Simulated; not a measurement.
# I on Ta(110): change of the work function

Wanted: Δφ(θ) for I/Ta(110), starting from the hollow site.

Calculated with an electronic-structure code; plane-wave DFT, PBE, built-in PAW.

## (1) The structure

The cell holds 4 atoms: 4 Ta. Its edges and angles: a = 2.867 Å, b = 2.867 Å, c = 25.022 Å, α = 90.0°, β = 90.0°, γ = 70.5°. Vacuum lies along c.

## (2) The clean slab

The bare slab comes first, as the zero from which every change is counted. The two lowest layers are held at bulk places and the upper ones relax. The dipole correction removes the false field that a one-sided slab makes across the periodic vacuum, so each face gets a flat vacuum level of its own.

The input, input.yaml:

```yaml
crystal:
  lattice:
    - [2.3405234457, -1.655, 0.0]
    - [2.3405234457, 1.655, 0.0]
    - [0.0, 0.0, 25.0215703372]
  atoms:
    - { symbol: Ta, position: [0.0, 0.0, 0.3596896549] }
    - { symbol: Ta, position: [0.5, 0.5, 0.453229885] }
    - { symbol: Ta, position: [0.0, 0.0, 0.546770115] }
    - { symbol: Ta, position: [0.5, 0.5, 0.6403103451] }
kpoints:
  mp_grid: { grid: [12, 12, 1] }
hamiltonian:
  xc: pbe
scf:
  occupations: { method: fermi_dirac, width: 0.1 }
  convergence: { dr2_threshold: 1.0e-08 }
efield:
  axis: 3
  dipole_correction: true
  ramp_position: 0.97
  ramp_width: 0.06
relax:
  f_tol: 0.02
  max_steps: 60
  constraints: [{ sites: [0, 1] }]
output:
  write_potential: true
  write_density: true
  volumetric_format: npy
```

Run with:

```
> dft run input.yaml --threads 4 --pin off --max-ram 6144MiB --backend cpu --events-out ev --progress --plain --runs-dir out
```

Numbers of over 12 decimals in the logs are rounded to 6 here.

Output:

```text
Engine: dft, aarch64-unknown-linux-gnu
Pseudopotentials: kind: paw
Pseudopotential: Ta, paw, valence charge 13, recommended cutoff 420 eV (normal), Ta.paw
Functional definition: PBE
  parameter kappa = 0.804
  parameter beta = 0.066725
  exchange = pbe_x(kappa = kappa, mu = beta*pi^2/3)
  correlation = pbe_c(beta = beta)
Crystal: 4 atoms, lattice volume = 193.845 Å³
Basis set: ecut = 420 eV, 3793 PW (Γ), exchange–correlation on 40×40×360 points (8 copies of the dense FFT grid, shifted against one another)
Bands: 32, of which v1, the nominal top of the filled ones, is band 26 counted from 1 (25 counted from 0)
Symmetry: 4 space group operations
k-points: 43 of 144
Non-local potential: Ta, projectors of the file, l = 0: 3, l = 1: 2, l = 2: 2, l = 3: 1
PAW form: soft (Blöchl's): semilocal exchange-correlation on the pseudo side does not see the compensation charge
PAW one-centre angular grid: Ta, 590 points (default); XC on 64 Gauss nodes
Initial density: superposition of atomic densities (neutral atoms: chi_scale 0, normalization atom), corrected by the library's trained network
Initial wavefunctions: pseudopotential atomic-orbital guess
Functional: x = pbe(κ = 0.804, μ = 0.219515), c = pbe(β = 0.066725)
SCF iter   1: F=—  HF=-39726.805781 eV  |F-HF|=—  |Δ(HF+E_count)|=         —  Δρ=5.76e-3  dr2=1.31e0  ethr=1.77e-3  p=0.000 e·Å  D=2.87e-15 V/Å  ΔV_dip=-0.00 eV  dr2_dipole=3.97e-7  V_vac-E_F(+/−)=4.99/4.99 eV  ⟨swp⟩=7.2  Hψ=6700  notcnv=0
efield: sawtooth ramp at fractional position 0.9700 (set: `efield.ramp_position`, or a place that a band, a saddle search or an elastic batch's reference lends), width 0.0600; the density the first Hamiltonian is built on has a dipole p = 0.000 e·Å; the dipole correction subtracts the counter field D = 2.87e-15 V/Å, which shifts the + side's vacuum level by -0.00 eV against the − side's; the planar-averaged density in the ramp window peaks in size at 1.7e-5 e/Å³
preconditioner: auto → LDOS  [metal: Δε(μ)=0.027 eV  Ē_g=3.845 eV  σ=0.100 eV  W_gap=0.07  n_scr=16 (ndim 8)  ℏωp=11.9 eV  f_vac=0.544  D(μ)=5.69/eV (n_scr^D=18)  β→1.0]
SCF iter   2: F=—  HF=-39726.762829 eV  |F-HF|=—  |Δ(HF+E_count)|=   4.30e-2  Δρ=1.63e-3  dr2=8.36e-3  ethr=1.77e-3  p=0.000 e·Å  D=1.67e-5 V/Å  ΔV_dip=-0.00 eV  dr2_dipole=3.15e-7  V_vac-E_F(+/−)=4.81/4.81 eV  ⟨swp⟩=1.4  Hψ=1741  notcnv=0
SCF iter   3: F=—  HF=-39726.763830 eV  |F-HF|=—  |Δ(HF+E_count)|=   1.00e-3  Δρ=5.10e-4  dr2=2.77e-3  ethr=1.61e-5  p=0.000 e·Å  D=3.06e-6 V/Å  ΔV_dip=-0.00 eV  dr2_dipole=3.35e-9  V_vac-E_F(+/−)=4.83/4.83 eV  ⟨swp⟩=2.9  Hψ=2823  notcnv=0
SCF iter   4: F=—  HF=-39726.763797 eV  |F-HF|=—  |Δ(HF+E_count)|=   3.32e-5  Δρ=1.73e-4  dr2=1.10e-4  ethr=5.34e-6  p=0.000 e·Å  D=2.16e-6 V/Å  ΔV_dip=-0.00 eV  dr2_dipole=4.75e-12  V_vac-E_F(+/−)=4.82/4.82 eV  ⟨swp⟩=2.3  Hψ=2226  notcnv=0
SCF iter   5: F=—  HF=-39726.763802 eV  |F-HF|=—  |Δ(HF+E_count)|=   5.00e-6  Δρ=5.33e-5  dr2=4.45e-6  ethr=2.12e-7  p=0.000 e·Å  D=1.34e-6 V/Å  ΔV_dip=-0.00 eV  dr2_dipole=4.23e-11  V_vac-E_F(+/−)=4.81/4.81 eV  ⟨swp⟩=2.5  Hψ=2216  notcnv=0
SCF iter   6: F=—  HF=-39726.763676 eV  |F-HF|=—  |Δ(HF+E_count)|=   1.25e-4  Δρ=2.05e-5  dr2=1.62e-6  ethr=8.57e-9  p=0.000 e·Å  D=6.97e-7 V/Å  ΔV_dip=-0.00 eV  dr2_dipole=2.92e-13  V_vac-E_F(+/−)=4.81/4.81 eV  ⟨swp⟩=2.7  Hψ=2519  notcnv=0
SCF iter   7: F=—  HF=-39726.763677 eV  |F-HF|=—  |Δ(HF+E_count)|=   4.16e-7  Δρ=5.04e-6  dr2=4.42e-8  ethr=3.12e-9  p=0.000 e·Å  D=3.02e-7 V/Å  ΔV_dip=-0.00 eV  dr2_dipole=1.73e-12  V_vac-E_F(+/−)=4.81/4.81 eV  ⟨swp⟩=2.7  Hψ=2586  notcnv=0
SCF iter   8: F=-39726.763677 eV  HF=-39726.763677 eV  |F-HF|=1.95e-8  |Δ(HF+E_count)|=   7.49e-8  Δρ=1.58e-6  dr2=3.85e-9  ethr=1.92e-11  p=0.000 e·Å  D=1.31e-7 V/Å  ΔV_dip=-0.00 eV  dr2_dipole=1.82e-13  V_vac-E_F(+/−)=4.81/4.81 eV  ⟨swp⟩=10.9  Hψ=10415  notcnv=0
SCF 1 converged in 8 iterations: F = -39726.763677 eV  dr2 = 3.85e-9
  greatest PAW one-centre occupation: 0.999 electrons in one spin orbital (limit 2), on the Ta atom at site 0 (counted from 0), in its partial waves of l = 0
relax step   1: F+E_penalty+E_count = -39726.76367691 eV  Δ(F+E_penalty+E_count) = +0.000e0 eV  max|allowed force component| = 4.148e-1 eV/Å  Δτ_max = 0.0000 Å  (8 SCF iters, accepted)
Initial density: handed on by an earlier stage of this run
Initial wavefunctions: those handed on with the density
iter 1 solved again at ethr=2.39e-3 eV; its pass at ethr=3.10e-3 eV (dr2=1.24e0 eV) is discarded
SCF iter   1: F=—  HF=-39726.839725 eV  |F-HF|=—  |Δ(HF+E_count)|=         —  Δρ=9.90e-3  dr2=1.15e0  ethr=2.39e-3  p=0.000 e·Å  D=1.07e-6 V/Å  ΔV_dip=-0.00 eV  dr2_dipole=5.18e-3  V_vac-E_F(+/−)=4.85/4.85 eV  ⟨swp⟩=1.1  Hψ=5524  notcnv=0
efield: sawtooth ramp at fractional position 0.9700 (set: `efield.ramp_position`, or a place that a band, a saddle search or an elastic batch's reference lends), width 0.0600; the density the first Hamiltonian is built on has a dipole p = 0.000 e·Å; the dipole correction subtracts the counter field D = 1.07e-6 V/Å, which shifts the + side's vacuum level by -0.00 eV against the − side's; the planar-averaged density in the ramp window peaks in size at 9.3e-6 e/Å³
preconditioner: auto → LDOS  [metal: Δε(μ)=0.002 eV  Ē_g=3.957 eV  σ=0.100 eV  W_gap=0.00  n_scr=16 (ndim 8)  ℏωp=11.9 eV  f_vac=0.555  D(μ)=5.52/eV (n_scr^D=18)  β→1.0]
SCF iter   2: F=—  HF=-39726.769057 eV  |F-HF|=—  |Δ(HF+E_count)|=   7.07e-2  Δρ=5.59e-3  dr2=2.66e-1  ethr=2.21e-3  p=0.012 e·Å  D=1.12e-2 V/Å  ΔV_dip=-0.28 eV  dr2_dipole=6.71e-3  V_vac-E_F(+/−)=4.53/4.81 eV  ⟨swp⟩=3.0  Hψ=2184  notcnv=0
SCF iter   3: F=—  HF=-39726.745759 eV  |F-HF|=—  |Δ(HF+E_count)|=   2.33e-2  Δρ=1.82e-3  dr2=2.99e-2  ethr=5.11e-4  p=0.006 e·Å  D=5.53e-3 V/Å  ΔV_dip=-0.14 eV  dr2_dipole=1.11e-3  V_vac-E_F(+/−)=4.69/4.83 eV  ⟨swp⟩=3.1  Hψ=2953  notcnv=0
SCF iter   4: F=—  HF=-39726.742032 eV  |F-HF|=—  |Δ(HF+E_count)|=   3.73e-3  Δρ=4.37e-4  dr2=8.85e-4  ethr=5.74e-5  p=0.006 e·Å  D=5.97e-3 V/Å  ΔV_dip=-0.15 eV  dr2_dipole=2.49e-5  V_vac-E_F(+/−)=4.67/4.82 eV  ⟨swp⟩=2.3  Hψ=2120  notcnv=0
SCF iter   5: F=—  HF=-39726.742227 eV  |F-HF|=—  |Δ(HF+E_count)|=   1.95e-4  Δρ=1.46e-4  dr2=1.02e-4  ethr=1.70e-6  p=0.006 e·Å  D=5.82e-3 V/Å  ΔV_dip=-0.15 eV  dr2_dipole=1.05e-5  V_vac-E_F(+/−)=4.68/4.82 eV  ⟨swp⟩=2.2  Hψ=2050  notcnv=0
SCF iter   6: F=—  HF=-39726.742256 eV  |F-HF|=—  |Δ(HF+E_count)|=   2.93e-5  Δρ=4.66e-5  dr2=2.46e-5  ethr=1.96e-7  p=0.006 e·Å  D=5.53e-3 V/Å  ΔV_dip=-0.14 eV  dr2_dipole=6.35e-6  V_vac-E_F(+/−)=4.68/4.82 eV  ⟨swp⟩=2.4  Hψ=2107  notcnv=0
SCF iter   7: F=—  HF=-39726.742246 eV  |F-HF|=—  |Δ(HF+E_count)|=   1.02e-5  Δρ=1.66e-5  dr2=2.34e-6  ethr=4.72e-8  p=0.006 e·Å  D=5.42e-3 V/Å  ΔV_dip=-0.14 eV  dr2_dipole=1.74e-8  V_vac-E_F(+/−)=4.69/4.82 eV  ⟨swp⟩=2.3  Hψ=1764  notcnv=0
SCF iter   8: F=—  HF=-39726.742124 eV  |F-HF|=—  |Δ(HF+E_count)|=   1.22e-4  Δρ=4.53e-6  dr2=6.34e-8  ethr=4.51e-9  p=0.006 e·Å  D=5.34e-3 V/Å  ΔV_dip=-0.13 eV  dr2_dipole=2.64e-9  V_vac-E_F(+/−)=4.69/4.82 eV  ⟨swp⟩=2.0  Hψ=1815  notcnv=0
SCF iter   9: F=—  HF=-39726.742124 eV  |F-HF|=—  |Δ(HF+E_count)|=   6.07e-8  Δρ=1.58e-6  dr2=1.93e-8  ethr=1.92e-11  p=0.006 e·Å  D=5.32e-3 V/Å  ΔV_dip=-0.13 eV  dr2_dipole=5.06e-9  V_vac-E_F(+/−)=4.69/4.82 eV  ⟨swp⟩=11.3  Hψ=10973  notcnv=0
SCF iter  10: F=-39726.742124 eV  HF=-39726.742124 eV  |F-HF|=1.79e-9  |Δ(HF+E_count)|=   1.34e-8  Δρ=5.81e-7  dr2=1.34e-9  ethr=1.92e-11  p=0.006 e·Å  D=5.31e-3 V/Å  ΔV_dip=-0.13 eV  dr2_dipole=4.40e-10  V_vac-E_F(+/−)=4.69/4.82 eV  ⟨swp⟩=10.0  Hψ=9405  notcnv=0
SCF 2 converged in 10 iterations: F = -39726.742124 eV  dr2 = 1.34e-9
  greatest PAW one-centre occupation: 1.000 electrons in one spin orbital (limit 2), on the Ta atom at site 3 (counted from 0), in its partial waves of l = 0
relax step   2: F+E_penalty+E_count = -39726.74212442 eV  Δ(F+E_penalty+E_count) = +2.155e-2 eV  max|allowed force component| = 7.793e-1 eV/Å  Δτ_max = 0.1926 Å  (10 SCF iters, rejected (line search))
iter 1 solved again at ethr=8.38e-4 eV; its pass at ethr=3.10e-3 eV (dr2=4.36e-1 eV) is discarded
SCF iter   1: F=—  HF=-39726.815846 eV  |F-HF|=—  |Δ(HF+E_count)|=         —  Δρ=5.63e-3  dr2=4.24e-1  ethr=8.38e-4  p=0.006 e·Å  D=5.31e-3 V/Å  ΔV_dip=-0.13 eV  dr2_dipole=4.73e-3  V_vac-E_F(+/−)=4.67/4.80 eV  ⟨swp⟩=1.2  Hψ=4821  notcnv=0
efield: sawtooth ramp at fractional position 0.9700 (set: `efield.ramp_position`, or a place that a band, a saddle search or an elastic batch's reference lends), width 0.0600; the density the first Hamiltonian is built on has a dipole p = 0.006 e·Å; the dipole correction subtracts the counter field D = 5.31e-3 V/Å, which shifts the + side's vacuum level by -0.13 eV against the − side's; the planar-averaged density in the ramp window peaks in size at 5.6e-6 e/Å³
preconditioner: auto → LDOS  [metal: Δε(μ)=0.011 eV  Ē_g=3.847 eV  σ=0.100 eV  W_gap=0.03  n_scr=16 (ndim 8)  ℏωp=11.9 eV  f_vac=0.548  D(μ)=5.97/eV (n_scr^D=30)  β→1.0]
SCF iter   2: F=—  HF=-39726.790129 eV  |F-HF|=—  |Δ(HF+E_count)|=   2.57e-2  Δρ=3.00e-3  dr2=5.27e-2  ethr=8.15e-4  p=-0.002 e·Å  D=-1.66e-3 V/Å  ΔV_dip=0.04 eV  dr2_dipole=2.68e-3  V_vac-E_F(+/−)=4.86/4.82 eV  ⟨swp⟩=2.7  Hψ=2118  notcnv=0
SCF iter   3: F=—  HF=-39726.784849 eV  |F-HF|=—  |Δ(HF+E_count)|=   5.28e-3  Δρ=1.14e-3  dr2=1.41e-2  ethr=1.01e-4  p=0.002 e·Å  D=2.13e-3 V/Å  ΔV_dip=-0.05 eV  dr2_dipole=1.26e-3  V_vac-E_F(+/−)=4.77/4.82 eV  ⟨swp⟩=2.8  Hψ=2591  notcnv=0
SCF iter   4: F=—  HF=-39726.783334 eV  |F-HF|=—  |Δ(HF+E_count)|=   1.52e-3  Δρ=3.41e-4  dr2=1.45e-3  ethr=2.72e-5  p=0.002 e·Å  D=1.77e-3 V/Å  ΔV_dip=-0.04 eV  dr2_dipole=2.49e-4  V_vac-E_F(+/−)=4.77/4.82 eV  ⟨swp⟩=2.0  Hψ=1772  notcnv=0
SCF iter   5: F=—  HF=-39726.783268 eV  |F-HF|=—  |Δ(HF+E_count)|=   6.56e-5  Δρ=1.01e-4  dr2=7.32e-5  ethr=2.78e-6  p=0.002 e·Å  D=1.73e-3 V/Å  ΔV_dip=-0.04 eV  dr2_dipole=4.36e-6  V_vac-E_F(+/−)=4.77/4.82 eV  ⟨swp⟩=2.1  Hψ=1774  notcnv=0
SCF iter   6: F=—  HF=-39726.783249 eV  |F-HF|=—  |Δ(HF+E_count)|=   1.90e-5  Δρ=2.91e-5  dr2=2.16e-6  ethr=1.41e-7  p=0.002 e·Å  D=1.85e-3 V/Å  ΔV_dip=-0.05 eV  dr2_dipole=9.87e-8  V_vac-E_F(+/−)=4.77/4.82 eV  ⟨swp⟩=2.8  Hψ=2503  notcnv=0
SCF iter   7: F=—  HF=-39726.783127 eV  |F-HF|=—  |Δ(HF+E_count)|=   1.22e-4  Δρ=1.01e-5  dr2=3.48e-7  ethr=4.15e-9  p=0.002 e·Å  D=1.92e-3 V/Å  ΔV_dip=-0.05 eV  dr2_dipole=1.11e-8  V_vac-E_F(+/−)=4.77/4.82 eV  ⟨swp⟩=2.3  Hψ=2301  notcnv=0
SCF iter   8: F=—  HF=-39726.783127 eV  |F-HF|=—  |Δ(HF+E_count)|=   2.34e-7  Δρ=2.98e-6  dr2=4.09e-8  ethr=6.70e-10  p=0.002 e·Å  D=1.98e-3 V/Å  ΔV_dip=-0.05 eV  dr2_dipole=1.09e-10  V_vac-E_F(+/−)=4.77/4.82 eV  ⟨swp⟩=2.3  Hψ=2073  notcnv=0
SCF iter   9: F=-39726.783127 eV  HF=-39726.783127 eV  |F-HF|=3.39e-9  |Δ(HF+E_count)|=   3.83e-8  Δρ=1.03e-6  dr2=5.51e-9  ethr=1.92e-11  p=0.002 e·Å  D=1.99e-3 V/Å  ΔV_dip=-0.05 eV  dr2_dipole=6.10e-10  V_vac-E_F(+/−)=4.77/4.82 eV  ⟨swp⟩=10.8  Hψ=10464  notcnv=0
SCF 3 converged in 9 iterations: F = -39726.783127 eV  dr2 = 5.51e-9
relax step   3: F+E_penalty+E_count = -39726.78312741 eV  Δ(F+E_penalty+E_count) = -1.945e-2 eV  max|allowed force component| = 1.779e-2 eV/Å  Δτ_max = 0.0888 Å  (9 SCF iters, accepted)
NSCF: frozen V_eff on 43 k-points
the band table was solved once a step of the walk had ended and its energy, with any forces and stress, was formed, with the checks that follow a solve (7258 applications of the Hamiltonian). They found nothing against the state; the energy, forces and stress were not computed again (output.eigenvalues in the input reference)
WARN: The output density's exchange-correlation potential varies sharply where the density is thin. Do not read a vacuum level from v_tot or v_xc, or from such a field of the output density. On a cell that repeats whose density bears no net charge and no dipole along the vacuum's axis use v_es (v_loc + v_h of the components); under efield.dipole_correction with no amplitude use v_es + v_field, which holds any externa [...]
SCF converged after 9 iterations
Free energy (F): -39726.783127 eV
Harris-Foulkes:  -39726.783127 eV  (|F-HF|=3.39e-9)
Internal energy: -39726.594280 eV  (E = F + TS)
E sigma→0 (E₀):  -39726.688704 eV
Entropy (-TS):   -0.188848 eV (-47.212 meV/atom)
Fermi energy:    4.106388 eV
Dipole field:    D = 0.002028 V/Å  (p = 0.002172 e·Å, saw-weighted, corrected)
Work function:   Φ+ = 4.7668 eV   Φ− = 4.8176 eV
Levels:          The Fermi level and band energies are counted from a zero that moves with the ramp; work functions are not
--- Per-component energies (eV) ---
  E_band       = -1175.816873
  E_kinetic    = 1457.922004
  E_local      = -55624.545187  (includes V_loc(G=0)·N_el)
  E_nonlocal   = 59.651063
  E_hartree    = 27096.646443
  E_xc         = -870.143284
  E_vxc        = -811.251716  (∫ρ·V_xc dr)
  E_paw        = -33585.914433  (= ΣΔE_a)
  E_vpaw       = -450.895849  (= ΣTr[D̂ρ^β])
  E_aug_tail   = 0.000571  (compensation charges beyond the density's cutoff)
  E_efield     = 0.000002  (sawtooth field / dipole correction)
  E_vefield    = 0.002282  (∫n·V_field dr)
  E_ewald      = 21739.788541
  E_smearing   = -0.188848  (= −TS)
  E_closure    = -0.000000  (closes the sum)
  Σ components = -39726.783127   (vs F -39726.783127, Δ=0.00e0)
--- Forces (eV/Å), atoms counted from 1 ---
  atom   1  Ta     0.00000000     0.00000000     0.43128867
  atom   2  Ta     0.00000000     0.00000000    -0.43322402
  atom   3  Ta     0.00000000     0.00000000    -0.01585177
  atom   4  Ta     0.00000000     0.00000000     0.01778526
  max |Σ_I F_I| component: 1.87e-6 eV/Å
--- Band table (eV; the first three rows and the last of 43) ---
  k-point 0: bands = [... 22 lower, 3.5859, 3.8018, 3.9092, 4.4738, 4.5203, 4.6621, 5.1191, 5.3470, ... 2 higher]
  k-point 1: bands = [... 22 lower, 3.5025, 3.7840, 3.9078, 4.2606, 4.4534, 4.7338, 5.0508, 5.2065, ... 2 higher]
  k-point 2: bands = [... 22 lower, 3.3305, 3.6231, 3.8165, 3.9022, 4.1304, 4.4107, 5.2264, 5.4658, ... 2 higher]
  k-point 42: bands = [... 22 lower, 2.9030, 3.3565, 4.2352, 5.6752, 5.9858, 6.4812, 6.5254, 6.5718, ... 2 higher]
--- Relaxed structure (3 steps of the walk, 2 accepted, 0 SCFs on fresh bases) ---
  F+E_penalty+E_count = -39726.78312741 eV   max|allowed force component| = 1.779e-2 eV/Å
  atoms:
    - { symbol: Ta, position: [0.0, 0.0, 0.3596896549] }
    - { symbol: Ta, position: [0.5, 0.5, 0.453230] }
    - { symbol: Ta, position: [0.0, 0.0, 0.546866] }
    - { symbol: Ta, position: [0.5, 0.5, 0.636762] }
```

Elapsed: 19 s, on 4 threads of Arm Neoverse V1, shared host; peak memory 0.59 GiB.

Relaxation path:

```
step  energy less that of the first step (eV)  largest force component (eV/Å)
   1                                   0.0000                          0.4148
   2                                   0.0216                          0.7793
   3                                  -0.0194                          0.0178
```

Relaxation step 2 was tried and not accepted.

The run keeps the 4 symmetry operations that it works with, so distortions that break them were not tested.

The atoms that moved most (Å):

```
atom     dx     dy      dz  length
 Ta4  0.000  0.000  -0.089   0.089
```

The relaxed structure:

```xyz
4
Lattice="2.3405 -1.6550 0.0000 2.3405 1.6550 0.0000 0.0000 0.0000 25.0216" Properties=species:S:1:pos:R:3
Ta    0.0000    0.0000    9.0000
Ta    2.3405    0.0000   11.3405
Ta    0.0000    0.0000   13.6834
Ta    2.3405    0.0000   15.9328
```

Numbers from this step:

* energy at zero smearing: -39726.6887 eV
* work function, upper face: 4.767 eV
* work function, lower face: 4.818 eV
* dipole along the normal: 0.002172 e·Å
* step between the vacuum levels: -0.05074 eV

Running mean over 2.341 Å of the planar mean; the ramp of the sawtooth is left out. Electron's electrostatic potential energy less the Fermi level against z:

z (Å), electron's electrostatic potential energy less the Fermi level (eV) and a bar from the least value:
```
        4        4.8 ##############################
        5        4.8 ##############################
        6        4.6 ##############################
        7        3.0 ##########################
        8       -5.2 ###########
        9      -10.1 #
       10      -10.0 ##
       11      -10.0 ##
       12      -10.0 ##
       13      -10.0 ##
       14      -10.3 #
       15      -10.9 
       16      -10.1 #
       17       -4.5 ############
       18        3.2 ###########################
       19        4.6 ##############################
       20        4.8 ##############################
       21        4.8 ##############################
```

The relaxation took 3 steps and lowered the energy by 0.019 eV; the largest force on the free atoms ends at 0.018 eV/Å.

The work function of the upper face is 4.77 eV.

[end of part 1 of 3]

[Logs are printed without paths, hosts, clocks, repeated set-up lines and the standing remarks that a program may print on its own settings, such as how far it seeks lower states.]

[Hosts, paths, dates, database ids (printed as entryN), source tags and the programs' standing remarks are cut or masked in the printed files.]

[Maps of the electrostatic potential energy from the program leave out the sawtooth potential of an applied field or a dipole correction, so their vacuum need not be flat; planar profiles and work functions include it.]
